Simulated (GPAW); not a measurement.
Records of electronic-structure calculations.

### Screening of a field by InCl3 monolayer

The cell holds 8 atoms: 6 Cl and 2 In. Cell: a = 6.564 Å, b = 6.564 Å, c = 16.925 Å, α = 90.0°, β = 90.0°, γ = 120.0°. Vacuum lies along c.

```xyz
8
Lattice="6.5635 0.0000 0.0000 -3.2818 5.6842 0.0000 0.0000 0.0000 16.9248" Properties=species:S:1:pos:R:3
Cl    4.1861    0.0000    7.0000
Cl   -2.0931    3.6253    7.0000
Cl    1.1887    2.0589    7.0000
In    0.0000    3.7895    8.4624
In    3.2818    1.8947    8.4624
Cl    2.3774    0.0000    9.9248
Cl   -1.1887    2.0589    9.9248
Cl    2.0931    3.6253    9.9248
```

```
method                                                                              : GPAW, PAW setups; slab in vacuum (and 2 further levels or steps)
program                                                                             : GPAW 26.7.0
settings of one run                                                                 : mode pw, cutoff 400 eV, PBE, k mesh (6, 6), fermi-dirac smearing, smearing width 0.05 eV, nbands 160, dipole on, probe 4.8 Å, vac 7 Å
cost                                                                                : 9 runs, 63 min in all on 1 thread of Arm Neoverse V2, shared host (the runs of this entry)
notes                                                                               : The layer’s cell and atoms come from the relaxation; spin-orbit coupling and temperature are left out.
work function, upper and lower face (Fermi level placed in the gap by the smearing) : 6.224 and 6.231 eV
ionisation energy from the upper face (highest filled level on the mesh)            : 8.22 eV
electron affinity from the upper face (lowest empty Kohn-Sham level on the mesh)    : 4.42 eV
dipole along the normal                                                             : 0.00149 e Å
induced dipole per field                                                            : 0.821 e Å per V/Å
out-of-plane polarisability per area, α/(ε0 A)                                      : 3.98 Å
```

The field induces 0.821 e Å per V/Å, a polarisable thickness α/(ε0 A) of 3.98 Å beside 2.92 Å between the outermost nuclei. A perfect conductor would give the distance between its two image planes; a dielectric of thickness t gives t(1 - 1/ε). The levels nearest the Fermi level on the mesh lie 3.80 eV apart, so the slab is gapped there: the smearing puts the Fermi level inside the gap, and from either face the ionisation energy is the work function plus 2.0 eV. Both are Kohn-Sham levels on the mesh, and semilocal gaps are too small, so the affinity tends to come out too large and the ionisation energy too small.

[Logs are printed without paths, hosts, clocks, repeated set-up lines and the standing remarks that a program may print on its own settings, such as how far it seeks lower states.]

[Hosts, paths, dates, database ids (printed as entryN), source tags and the programs' standing remarks are cut or masked in the printed files.]
